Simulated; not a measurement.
Computed results, one entry a study.

```xyz
24
Lattice="2.556 0.000 0.000 -1.278 2.214 0.000 0.000 0.000 65.166" Properties=species:S:1:pos:R:3 subject="Cu(111) / 5.25 Å vacuum / Cu(111) under bias" method="plane-wave DFT, PBE, PAW files; density and current solved under bias between two reservoirs (Landauer), atoms on ideal sites; PAW set soft_1 (and 2 further levels or steps)" program="unnamed code" settings_of_one_run="cutoff 420 eV, 9×9×1 k-mesh, Fermi-Dirac occupations, smearing width 0.1 eV, left face Cu(111), right face Cu(111), gap 5.25 A, plane to plane, PAW set soft 1" cost="2 runs, 1.6 h in all on 4 threads of Arm Neoverse V1, shared host (the runs of this entry)" notes="The program’s warnings: xc potential rough in thin density." conductance_at_0_v="2.2e13 S/m²" current_density_at_0p3_v="6.17e12 A/m²" current_density_at_0p6_v="1.13e13 A/m²" current_density_at_1_v="1.55e13 A/m²" current_density_at_1p5_v="2.05e13 A/m²" current_density_at_2_v="2.59e13 A/m²" voltage_drop_at_2_v="1.93 V"
Cu    0.000    0.000    7.000
Cu    0.000    1.476    9.087
Cu    1.278    0.738   11.174
Cu    0.000    0.000   13.261
Cu    0.000    1.476   15.348
Cu    1.278    0.738   17.435
Cu    0.000    0.000   19.523
Cu    0.000    1.476   21.610
Cu    1.278    0.738   23.697
Cu    0.000    0.000   25.784
Cu    0.000    1.476   27.871
Cu    1.278    0.738   29.958
Cu    0.000    1.476   35.208
Cu    1.278    0.738   37.295
Cu    0.000    0.000   39.382
Cu    0.000    1.476   41.469
Cu    1.278    0.738   43.556
Cu    0.000    0.000   45.644
Cu    0.000    1.476   47.731
Cu    1.278    0.738   49.818
Cu    0.000    0.000   51.905
Cu    0.000    1.476   53.992
Cu    1.278    0.738   56.079
Cu    0.000    0.000   58.166
```

[Logs are printed without paths, hosts, clocks, repeated set-up lines and the standing remarks that a program may print on its own settings, such as how far it seeks lower states.]

[Hosts, paths, dates, database ids (printed as entryN), source tags and the programs' standing remarks are cut or masked in the printed files.]
